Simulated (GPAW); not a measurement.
Records of electronic-structure calculations.

### WSi2N4 monolayer: work function by functional and basis

The cell holds 7 atoms: 4 N, 2 Si and 1 W. Its edges and angles: a = 2.879 Å, b = 2.879 Å, c = 23.151 Å, α = 90.0°, β = 90.0°, γ = 120.0°. Vacuum lies along c.

- method: GPAW, PAW setups; slab in vacuum (and 2 further levels or steps)
- program: GPAW 26.7.0
- settings of one run: mode pw, cutoff 500 eV, PBE, k mesh (12, 12), fermi-dirac smearing, smearing width 0.05 eV, nbands 200, dipole on, probe 5.8 Å, vac 8 Å
- cost: 10 runs, 25 min in all on 1 thread of Arm Neoverse V2, shared host (the runs of this entry)
- notes: Work functions of a gapped slab move with the place of the Fermi level in the gap; over the runs without a planted fault the highest filled level on the mesh lies 5.30 (RPBE) to 5.94 eV (vdW-DF2) under the upper vacuum level. The layer’s cell and atoms come from the relaxation; spin-orbit coupling and temperature are left out.
- work function, both faces (Fermi level placed in the gap by the smearing): 4.35 eV
- ionisation energy from the upper face (highest filled level on the mesh): 5.45 eV
- electron affinity from the upper face (lowest empty Kohn-Sham level on the mesh): 3.00 eV
- dipole along the normal: 7.4e-5 e Å, near the numerical noise

With plane waves and PBE the ionisation energy from the upper face is 5.45 eV and the Kohn-Sham electron affinity 3.00 eV. The levels nearest the Fermi level on the mesh lie 2.45 eV apart, so the slab is gapped there: the smearing puts the Fermi level inside the gap, and from either face the ionisation energy is the work function plus 1.1 eV. Both are Kohn-Sham levels on the mesh, and semilocal gaps are too small, so the affinity tends to come out too large and the ionisation energy too small.

[Hosts, paths, dates, database ids (printed as entryN), source tags and the programs' standing remarks are cut or masked in the printed files.]
